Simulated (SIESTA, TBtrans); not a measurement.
# Green-function transport: 5 atomic layers of GaAs(001), As-terminated, between Ag(100) leads (relaxed at zero bias, lead layers held)

A study of how the conductance of 5 atomic layers of GaAs(001), As-terminated, between Ag(100) leads (relaxed at zero bias, lead layers held) changes with the level of theory. The current runs along the third cell vector; the first and last atoms are layers of the leads.

Method: PBE, numerical atomic orbitals (DZP), PseudoDojo norm-conserving files converted to PSML; other levels are named step by step, in the first sound run; inputs show where later runs differ, in SIESTA 5.4.2 and TBtrans 5.4.2.

Report form: the programs' logs are mostly left out.

### 1. Starting point

The cell holds 31 atoms: 26 Ag, 3 As and 2 Ga. Cell: a = 4.150 Å, b = 4.150 Å, c = 34.060 Å, α = 90.0°, β = 90.0°, γ = 90.0°. Regions: left electrode layer, 8 atoms (8 Ag); scattering region, 15 atoms (10 Ag, 3 As and 2 Ga); right electrode layer, 8 atoms (8 Ag). The structure's axis is c.

### 2. Relaxing the channel

Contact distances set the coupling to the leads, so they are relaxed before any transport step; the lead layers are held so that they stay copies of the electrode cell.

The input, RELAX.fdf:

```
SystemLabel RELAX
NumberOfAtoms 31
NumberOfSpecies 3
%block ChemicalSpeciesLabel
  1 47 Ag
  2 33 As
  3 31 Ga
%endblock ChemicalSpeciesLabel
LatticeConstant 1.0 Ang
%block LatticeVectors
  4.150000 0.000000 0.000000
  0.000000 4.150000 0.000000
  0.000000 0.000000 34.060170
%endblock LatticeVectors
AtomicCoordinatesFormat Ang
%block AtomicCoordinatesAndAtomicSpecies
  0.000000 0.000000 1.037500 1
  2.075000 2.075000 1.037500 1
  2.075000 0.000000 3.112500 1
  0.000000 2.075000 3.112500 1
  0.000000 0.000000 5.187500 1
  2.075000 2.075000 5.187500 1
  2.075000 0.000000 7.262500 1
  0.000000 2.075000 7.262500 1
  0.000000 0.000000 9.337500 1
  2.075000 2.075000 9.337500 1
  2.075000 0.000000 11.412500 1
  0.000000 2.075000 11.412500 1
  0.000000 0.000000 13.171129 2
  2.075000 0.000000 14.581857 3
  2.075000 2.075000 15.992585 2
  0.000000 2.075000 17.403313 3
  0.000000 0.000000 18.814041 2
  2.075000 0.000000 20.572670 1
  0.000000 2.075000 20.572670 1
  0.000000 0.000000 22.647670 1
  2.075000 2.075000 22.647670 1
  2.075000 0.000000 24.722670 1
  0.000000 2.075000 24.722670 1
  0.000000 0.000000 26.797670 1
  2.075000 2.075000 26.797670 1
  2.075000 0.000000 28.872670 1
  0.000000 2.075000 28.872670 1
  0.000000 0.000000 30.947670 1
  2.075000 2.075000 30.947670 1
  2.075000 0.000000 33.022670 1
  0.000000 2.075000 33.022670 1
%endblock AtomicCoordinatesAndAtomicSpecies
XC.Functional GGA
XC.Authors PBE
PAO.BasisSize DZP
PAO.EnergyShift 0.01 Ry
PAO.SplitNorm 0.15
Mesh.Cutoff 200 Ry
ElectronicTemperature 1200 K
Spin non-polarized
MaxSCFIterations 100
SCF.MustConverge false
SCF.DM.Tolerance 0.001
SCF.H.Tolerance 0.01 eV
SCF.Mixer.Method Pulay
SCF.Mixer.Weight 0.1
SCF.Mixer.History 8
WriteMullikenPop 1
%block kgrid.MonkhorstPack
  3 0 0 0.0
  0 3 0 0.0
  0 0 1 0.0
%endblock kgrid.MonkhorstPack
MD.TypeOfRun Broyden
MD.Steps 14
MD.MaxForceTol 0.1 eV/Ang
MD.MaxDispl 0.15 Ang
Geometry.Must.Converge false
WriteForces true
WriteMDXmol true
%block Geometry.Constraints
  atom [1 -- 8]
  atom [24 -- 31]
%endblock Geometry.Constraints
```

Started as:

```bash
$ OMP_NUM_THREADS=1 mpirun -n 4 siesta RELAX.fdf > relax.out
```

The job ended after 2.7 min (4 MPI ranks of Arm Neoverse V2, shared host; peak memory 1 GiB).

The steps of the relaxation:

```
step  energy less that of the first step (eV)
   1                                   0.0000
   2                                  -0.0207
   3                                  -0.1114
   4                                  -0.1152
```

The atoms that moved most (Å):

```
atom     dx     dy      dz  length
Ag19  0.000  0.000   0.153   0.153
Ag11  0.000  0.000  -0.152   0.152
Ag18  0.000  0.000  -0.088   0.088
Ag12  0.000  0.000   0.087   0.087
Ga16  0.000  0.000  -0.037   0.037
Ga14  0.000  0.000   0.035   0.035
Ag21  0.000  0.000   0.028   0.028
Ag10  0.000  0.000  -0.025   0.025
```

The relaxed structure:

```xyz
31
Lattice="4.1500 0.0000 0.0000 0.0000 4.1500 0.0000 0.0000 0.0000 34.0602" Properties=species:S:1:pos:R:3 pbc="T T T"
Ag    0.0000    0.0000    1.0375
Ag    2.0750    2.0750    1.0375
Ag    2.0750    0.0000    3.1125
Ag    0.0000    2.0750    3.1125
Ag    0.0000    0.0000    5.1875
Ag    2.0750    2.0750    5.1875
Ag    2.0750    0.0000    7.2625
Ag    0.0000    2.0750    7.2625
Ag    0.0000    0.0000    9.3158
Ag    2.0750    2.0750    9.3124
Ag    2.0750    0.0000   11.2601
Ag    0.0000    2.0750   11.4994
As    0.0000    0.0000   13.1894
Ga    2.0750    0.0000   14.6166
As    2.0750    2.0750   15.9906
Ga    0.0000    2.0750   17.3663
As    0.0000    0.0000   18.7936
Ag    2.0750    0.0000   20.4850
Ag    0.0000    2.0750   20.7253
Ag    0.0000    0.0000   22.6724
Ag    2.0750    2.0750   22.6760
Ag    2.0750    0.0000   24.7318
Ag    0.0000    2.0750   24.7382
Ag    0.0000    0.0000   26.7977
Ag    2.0750    2.0750   26.7977
Ag    2.0750    0.0000   28.8727
Ag    0.0000    2.0750   28.8727
Ag    0.0000    0.0000   30.9477
Ag    2.0750    2.0750   30.9477
Ag    2.0750    0.0000   33.0227
Ag    0.0000    2.0750   33.0227
```

This step gave:

```
free energy                            : -122459.1833 eV
Fermi energy                           : -2.384 eV
orbitals                               : 584
largest force component on a free atom : 0.06574 eV/Å
geometry steps                         : 5
```

The path lists 4 of the run's 5 geometries; the energy of the last one is missing from the table. From the first geometry to the last the energy changes by -0.136 eV.

### 3. Bulk run of the lead

This step: PBE, numerical atomic orbitals (DZP), PseudoDojo norm-conserving files converted to PSML; periodic bulk run (SIESTA 5.4.2).

System of this step: principal layer of the lead. The cell holds 8 atoms: 8 Ag. Its edges and angles: a = 4.150 Å, b = 4.150 Å, c = 8.300 Å, α = 90.0°, β = 90.0°, γ = 90.0°. The structure's axis is c.

The half-infinite leads enter through self-energies, which come from the Hamiltonian of one bulk principal layer. This run also gives the lead's Fermi level, to which the junction is matched.

The input, ELEC.fdf:

```
SystemLabel ELEC
NumberOfAtoms 8
NumberOfSpecies 3
%block ChemicalSpeciesLabel
  1 47 Ag
  2 33 As
  3 31 Ga
%endblock ChemicalSpeciesLabel
LatticeConstant 1.0 Ang
%block LatticeVectors
  4.150000 0.000000 0.000000
  0.000000 4.150000 0.000000
  0.000000 0.000000 8.300000
%endblock LatticeVectors
AtomicCoordinatesFormat Ang
%block AtomicCoordinatesAndAtomicSpecies
  0.000000 0.000000 1.037500 1
  2.075000 2.075000 1.037500 1
  2.075000 0.000000 3.112500 1
  0.000000 2.075000 3.112500 1
  0.000000 0.000000 5.187500 1
  2.075000 2.075000 5.187500 1
  2.075000 0.000000 7.262500 1
  0.000000 2.075000 7.262500 1
%endblock AtomicCoordinatesAndAtomicSpecies
XC.Functional GGA
XC.Authors PBE
PAO.BasisSize DZP
PAO.EnergyShift 0.01 Ry
PAO.SplitNorm 0.15
Mesh.Cutoff 300 Ry
ElectronicTemperature 300 K
Spin non-polarized
MaxSCFIterations 200
SCF.MustConverge true
SCF.DM.Tolerance 0.0001
SCF.H.Tolerance 0.001 eV
SCF.Mixer.Method Pulay
SCF.Mixer.Weight 0.05
SCF.Mixer.History 10
WriteMullikenPop 1
%block kgrid.MonkhorstPack
  6 0 0 0.0
  0 6 0 0.0
  0 0 12 0.0
%endblock kgrid.MonkhorstPack
Diag.ParallelOverK true
TS.HS.Save true
TS.DE.Save true
```

Started as:

```bash
$ OMP_NUM_THREADS=1 mpirun -n 4 siesta ELEC.fdf > periodic.lead.out
```

The job ended after 23 s (4 MPI ranks; peak memory 0.83 GiB).

This step gave:

- free energy: -33737.1020 eV
- Fermi energy: -2.106 eV
- orbitals: 152
- largest coupling past the next principal layer: 0 eV

SIESTA lists orbital radii in bohr. The longest on the lead's atoms, 6.90 bohr, is 3.65 Å, so two such orbitals overlap up to 7.30 Å; the nearest atoms of layers two apart are 10.58 Å apart. The projectors of the pseudopotentials let the Hamiltonian reach a little farther than the overlap.

The open system couples each principal layer to its neighbours alone. The stored Hamiltonian has no element past the next layer.

### 4. The junction at zero bias, case PBE, DZP, periodic

This step: PBE, numerical atomic orbitals (DZP), PseudoDojo norm-conserving files converted to PSML; periodic run of the junction (SIESTA 5.4.2).

System of this step: 5 atomic layers of GaAs(001), As-terminated, between Ag(100) leads as built, then relaxed. The cell holds 31 atoms: 26 Ag, 3 As and 2 Ga. Its edges and angles: a = 4.150 Å, b = 4.150 Å, c = 34.060 Å, α = 90.0°, β = 90.0°, γ = 90.0°. Regions: left electrode layer, 8 atoms (8 Ag); scattering region, 15 atoms (10 Ag, 3 As and 2 Ga); right electrode layer, 8 atoms (8 Ag). The structure's axis is c.

The junction runs as a periodic cell, and its Hamiltonian is saved for the transmission.

The input, DEV.fdf:

```
SystemLabel DEV
NumberOfAtoms 31
NumberOfSpecies 3
%block ChemicalSpeciesLabel
  1 47 Ag
  2 33 As
  3 31 Ga
%endblock ChemicalSpeciesLabel
LatticeConstant 1.0 Ang
%block LatticeVectors
  4.150000 0.000000 0.000000
  0.000000 4.150000 0.000000
  0.000000 0.000000 34.060170
%endblock LatticeVectors
AtomicCoordinatesFormat Ang
%block AtomicCoordinatesAndAtomicSpecies
  0.000000 0.000000 1.037500 1
  2.075000 2.075000 1.037500 1
  2.075000 0.000000 3.112500 1
  0.000000 2.075000 3.112500 1
  0.000000 0.000000 5.187500 1
  2.075000 2.075000 5.187500 1
  2.075000 0.000000 7.262500 1
  0.000000 2.075000 7.262500 1
  0.000000 0.000000 9.315765 1
  2.075000 2.075000 9.312442 1
  2.075000 -0.000000 11.260061 1
  0.000000 2.075000 11.499387 1
  -0.000000 0.000000 13.189437 2
  2.075000 -0.000000 14.616601 3
  2.075000 2.075000 15.990649 2
  0.000000 2.075000 17.366315 3
  0.000000 0.000000 18.793554 2
  2.075000 0.000000 20.484994 1
  -0.000000 2.075000 20.725331 1
  -0.000000 0.000000 22.672366 1
  2.075000 2.075000 22.675998 1
  2.075000 -0.000000 24.731772 1
  -0.000000 2.075000 24.738206 1
  0.000000 0.000000 26.797670 1
  2.075000 2.075000 26.797670 1
  2.075000 0.000000 28.872670 1
  0.000000 2.075000 28.872670 1
  0.000000 0.000000 30.947670 1
  2.075000 2.075000 30.947670 1
  2.075000 0.000000 33.022670 1
  0.000000 2.075000 33.022670 1
%endblock AtomicCoordinatesAndAtomicSpecies
XC.Functional GGA
XC.Authors PBE
PAO.BasisSize DZP
PAO.EnergyShift 0.01 Ry
PAO.SplitNorm 0.15
Mesh.Cutoff 300 Ry
ElectronicTemperature 300 K
Spin non-polarized
MaxSCFIterations 200
SCF.MustConverge true
SCF.DM.Tolerance 0.0001
SCF.H.Tolerance 0.001 eV
SCF.Mixer.Method Pulay
SCF.Mixer.Weight 0.05
SCF.Mixer.History 10
WriteMullikenPop 1
%block kgrid.MonkhorstPack
  6 0 0 0.0
  0 6 0 0.0
  0 0 2 0.0
%endblock kgrid.MonkhorstPack
%block TS.Elecs
  Left
  Right
%endblock TS.Elecs
%block TS.Elec.Left
  HS ELEC.TSHS
  DM-init bulk
  chemical-potential Left
  semi-inf-direction -A3
  electrode-position 1
  bulk true
  Eta 0.0001 eV
  Out-of-core true
  tbt.Out-of-core false
%endblock TS.Elec.Left
%block TS.Elec.Right
  HS ELEC.TSHS
  DM-init bulk
  chemical-potential Right
  semi-inf-direction +A3
  electrode-position end -1
  bulk true
  Eta 0.0001 eV
  Out-of-core true
  tbt.Out-of-core false
%endblock TS.Elec.Right
%block TS.ChemPots
  Left
  Right
%endblock TS.ChemPots
%block TS.ChemPot.Left
  mu V/2
  contour.eq
    begin
      C-Left
      T-Left
    end
%endblock TS.ChemPot.Left
%block TS.Contour.C-Left
  part circle
  from -110.0 eV + V/2 to -10 kT + V/2
  points 40
  method g-legendre
%endblock TS.Contour.C-Left
%block TS.Contour.T-Left
  part tail
  from prev to inf
  points 10
  method g-fermi
%endblock TS.Contour.T-Left
%block TS.ChemPot.Right
  mu -V/2
  contour.eq
    begin
      C-Right
      T-Right
    end
%endblock TS.ChemPot.Right
%block TS.Contour.C-Right
  part circle
  from -110.0 eV - V/2 to -10 kT - V/2
  points 40
  method g-legendre
%endblock TS.Contour.C-Right
%block TS.Contour.T-Right
  part tail
  from prev to inf
  points 10
  method g-fermi
%endblock TS.Contour.T-Right
TS.Elecs.Neglect.Principal true
TS.Contours.Eq.Pole 2.5 eV
%block TS.Contours.nEq
  neq
%endblock TS.Contours.nEq
%block TS.Contour.nEq.neq
  part line
  from -|V|/2 - 5 kT to |V|/2 + 5 kT
  delta 0.02 eV
  method mid-rule
%endblock TS.Contour.nEq.neq
Diag.ParallelOverK true
SaveElectrostaticPotential true
DM.UseSaveDM true
SolutionMethod diagon
TS.HS.Save true
```

Started as:

```bash
$ OMP_NUM_THREADS=1 mpirun -n 4 siesta DEV.fdf > periodic.scf0.out
```

Wall time 4.6 min (4 MPI ranks); peak memory 1.4 GiB.

Numbers from this step:

| Quantity | Value |
| --- | --- |
| free energy | -122460.5054 eV |
| Fermi energy | -2.479 eV |
| orbitals | 584 |
| lead step | 0.006162 eV |

This run is periodic; the leads' self-energies come in only at the next step. Counted from each run's Fermi level, the end layer's on-site energies lie 0.0062 eV from those of the bulk electrode, a small step on average.

### 5. T(E) at 0 V, case PBE, DZP, periodic

This step: PBE, numerical atomic orbitals (DZP), PseudoDojo norm-conserving files converted to PSML; Hamiltonian of the periodic cell between leads' self-energies (TBtrans 5.4.2).

T(E) comes from the Green function of the saved Hamiltonian with both leads attached, energy by energy.

The input, TBT.fdf:

```
TS.Voltage 0 eV
TBT.HS DEV.TSHS
%block TBT.k
  12 0 0 0.0
  0 12 0 0.0
  0 0 1 0.0
%endblock TBT.k
%block TBT.Contour.line
  from -1.02 eV to 1.02 eV
  delta 0.04 eV
  method mid-rule
%endblock TBT.Contour.line
TBT.T.Bulk true
TBT.DOS.Gf true
TBT.T.Eig 0
TBT.Elecs.Eta 0.0001 eV
%include DEV.fdf
```

Started as:

```bash
$ OMP_NUM_THREADS=1 mpirun -n 4 tbtrans TBT.fdf > periodic.tbt0.out
```

The job ended after 5.7 min (4 MPI ranks; peak memory 0.22 GiB).

This step gave:

| Item | Value |
| --- | --- |
| transmission at the Fermi level | 0.3298 |
| open channels of the lead | 1.840 |
| conductance | 0.3300 G₀ |
| conductance per area | 1.48e14 S/m² |

One spin. Table of transmission by energy, zero at the Fermi level:

```
energy (eV)  transmission
     -1.000         0.332
     -0.920         0.354
     -0.800         0.399
     -0.720         0.401
     -0.600         0.363
     -0.520         0.351
     -0.440         0.336
     -0.320         0.359
     -0.240         0.375
     -0.200         0.386
     -0.160         0.373
     -0.040         0.323
      0.000         0.330
      0.040         0.339
      0.120         0.332
      0.160         0.320
      0.240         0.347
      0.320         0.354
      0.440         0.363
      0.520         0.367
      0.600         0.375
      0.720         0.388
      0.800         0.399
      0.920         0.420
      1.000         0.441
```

At the mean Fermi level; k in fractions of b1, b2. Transmission by k, the first 40 of 74 rows:

```
      k1       k2    weight         t
 -0.4167        0   0.01389     1.074
 -0.3333        0   0.01389     1.015
   -0.25        0   0.01389     0.948
 -0.1667        0   0.01389     0.222
-0.08333        0   0.01389    0.6909
       0        0  0.006944    0.9996
     0.5        0  0.006944      1.09
 -0.4167  0.08333   0.01389    0.5645
 -0.3333  0.08333   0.01389    0.5136
   -0.25  0.08333   0.01389    0.3833
 -0.1667  0.08333   0.01389    0.2304
-0.08333  0.08333   0.01389    0.7885
       0  0.08333   0.01389    0.7124
 0.08333  0.08333   0.01389    0.7885
  0.1667  0.08333   0.01389    0.2304
    0.25  0.08333   0.01389    0.3833
  0.3333  0.08333   0.01389    0.5136
  0.4167  0.08333   0.01389    0.5645
     0.5  0.08333   0.01389    0.5852
 -0.4167   0.1667   0.01389    0.3445
 -0.3333   0.1667   0.01389    0.2721
   -0.25   0.1667   0.01389    0.1816
 -0.1667   0.1667   0.01389   0.03339
-0.08333   0.1667   0.01389    0.2196
       0   0.1667   0.01389    0.2249
 0.08333   0.1667   0.01389    0.2196
  0.1667   0.1667   0.01389   0.03339
    0.25   0.1667   0.01389    0.1816
  0.3333   0.1667   0.01389    0.2721
  0.4167   0.1667   0.01389    0.3445
     0.5   0.1667   0.01389     0.411
 -0.4167     0.25   0.01389  0.009252
 -0.3333     0.25   0.01389   0.01723
   -0.25     0.25   0.01389  0.004195
 -0.1667     0.25   0.01389    0.1788
-0.08333     0.25   0.01389    0.3808
       0     0.25   0.01389    0.9365
 0.08333     0.25   0.01389    0.3808
  0.1667     0.25   0.01389    0.1788
    0.25     0.25   0.01389  0.004195
```

Mulliken DOS an atom, one spin over height of the atomic layer and energy from the Fermi level.

Ten even steps from '0' (0.069 states/eV) to '9' (0.324 states/eV), each cell a mean:
```
1110001122
1110001111
1110001122
2110001122
2110001122
1110002122
2120002122
2390009223
1290109222
1270107211
2270207221
2250105222
2260106222
2380109321
2380108322
2260106223
1140004122
1140104111
1250106211
1260106211
1391219311
1381218311
```
Columns: height of the atomic layer (Å) from 9.31 to 24.7 (not evenly spaced); rows upwards: energy from the Fermi level (eV) from -1 to 1.

One spin. The open channels of the lead by energy, zero at the Fermi level:

energy (eV), open channels of the lead and a bar from the least value:
```
   -1.000       1.53 
   -0.920       1.56 ##
   -0.880       1.56 ##
   -0.800       1.67 #########
   -0.720       1.67 #########
   -0.640       1.67 #########
   -0.600       1.67 #########
   -0.520       1.70 ###########
   -0.440       1.76 ###############
   -0.360       1.81 ###################
   -0.320       1.81 ###################
   -0.240       1.78 #################
   -0.160       1.84 #####################
   -0.120       1.84 #####################
   -0.040       1.84 #####################
    0.000       1.84 #####################
    0.040       1.84 #####################
    0.120       1.78 #################
    0.160       1.78 #################
    0.240       1.87 #######################
    0.320       1.92 ##########################
    0.360       1.98 ##############################
    0.440       1.87 #######################
    0.520       1.92 ##########################
    0.600       1.92 ##########################
    0.640       1.92 ##########################
    0.720       1.92 ##########################
    0.800       1.98 ##############################
    0.880       1.98 ##############################
    0.920       1.92 ##########################
    1.000       1.92 ##########################
```

One spin; device region. The density of states, device by energy, zero at the Fermi level; read off at these points:

energy (eV), density of states, device (states/eV) and a bar from the least value:
```
   -1.000       2.07 ###########
   -0.920       2.98 ##############################
   -0.880       1.98 #########
   -0.800       1.83 ######
   -0.720       1.80 ######
   -0.640       1.71 ####
   -0.600       1.64 ##
   -0.520       1.73 ####
   -0.440       1.98 #########
   -0.360       2.21 ##############
   -0.320       2.25 ###############
   -0.240       2.18 #############
   -0.160       2.10 ############
   -0.120       1.99 #########
   -0.040       1.89 #######
    0.000       1.98 #########
    0.040       2.13 ############
    0.120       2.24 ###############
    0.160       1.79 #####
    0.240       2.42 ##################
    0.320       2.73 #########################
    0.360       2.03 ##########
    0.440       1.53 
    0.520       1.60 #
    0.600       1.60 #
    0.640       1.59 #
    0.720       1.57 #
    0.800       1.57 #
    0.880       1.56 #
    0.920       1.57 #
    1.000       1.60 #
```

The conductance is 0.330 G0. By hand: With G0 = 2e²/h = 77.48 µS, G = 0.330 × 77.48 µS = 25.6 µS, a resistance of 39.1 kΩ a cell. Per area that is a resistance of 0.00673 Ω µm², or 5.53 fΩ m² once the contact resistance of the lead's 1.838 channels (thermal mean) is taken off.

(Continued in part 2 of 2.)

[Logs are printed without paths, hosts, clocks, repeated set-up lines and the standing remarks that a program may print on its own settings, such as how far it seeks lower states.]

[Hosts, paths, dates, database ids (printed as entryN), source tags and the programs' standing remarks are cut or masked in the printed files.]
